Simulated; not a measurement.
Rows from a G0W0 calculation on AlGaP2 (zincblende [001] superlattice) (G0W0 on LDA, plane waves, PAW; 4×4×2 mesh, 710 empty bands, screening to 120 eV), in eV. Spin-orbit coupling is left out.

```tsv
row	k	band	start	Σx	Σc at the solution	Vxc
A	Γ	v1	6.156	-16.806	1.295	-15.091
B	Γ	c3	7.973	-7.120	-3.938	-11.414
C	Γ	v3	6.141	-16.422	1.072	-14.958
D	Γ	c2	7.845	-7.212	-3.967	-11.557
E	Γ	c1	7.481	-5.847	-3.851	-9.976
F	Γ	c4	8.153	-6.876	-3.994	-11.274
```

Work out each quasiparticle level and how far it moved.

The quasiparticle equation reads E = start + Σx + Σc(E) − Vxc.

```tsv
row	E (eV)	shift (eV)
A	5.736	−0.420
B	8.327	+0.355
C	5.749	−0.392
D	8.222	+0.377
E	7.759	+0.278
F	8.557	+0.404
```

The gap over the computed points goes from 1.31 eV to 2.01 eV.

Limits: not at the basis limit; no spin-orbit coupling; coarse k mesh.

The run (G0W0, LDA, AlGaP2, 12 atoms, k-mesh 4×4×2, cutoff 420 eV, 710 empty bands, screening cutoff 120 eV, contour deformation) took 56 s on 1 × NVIDIA H100 80GB HBM3 (shared by up to 6 runs) with 3 threads of AMD EPYC 7R13 (Zen 3), shared host.

[Paths, hosts, dates, memory and timing lines, banners, echoed tables and standing remarks are left out of the program output.]

[Logs are printed without paths, hosts, clocks, repeated set-up lines and the standing remarks that a program may print on its own settings, such as how far it seeks lower states.]

[Runs of the session that timed out or met a known fault of the program may be left out.]

[Cells called generated may have been cut or substituted from an entry of the Crystallography Open Database or the Materials Project.]

[Hosts, paths, dates, database ids (printed as entryN), source tags and the programs' standing remarks are cut or masked in the printed files.]
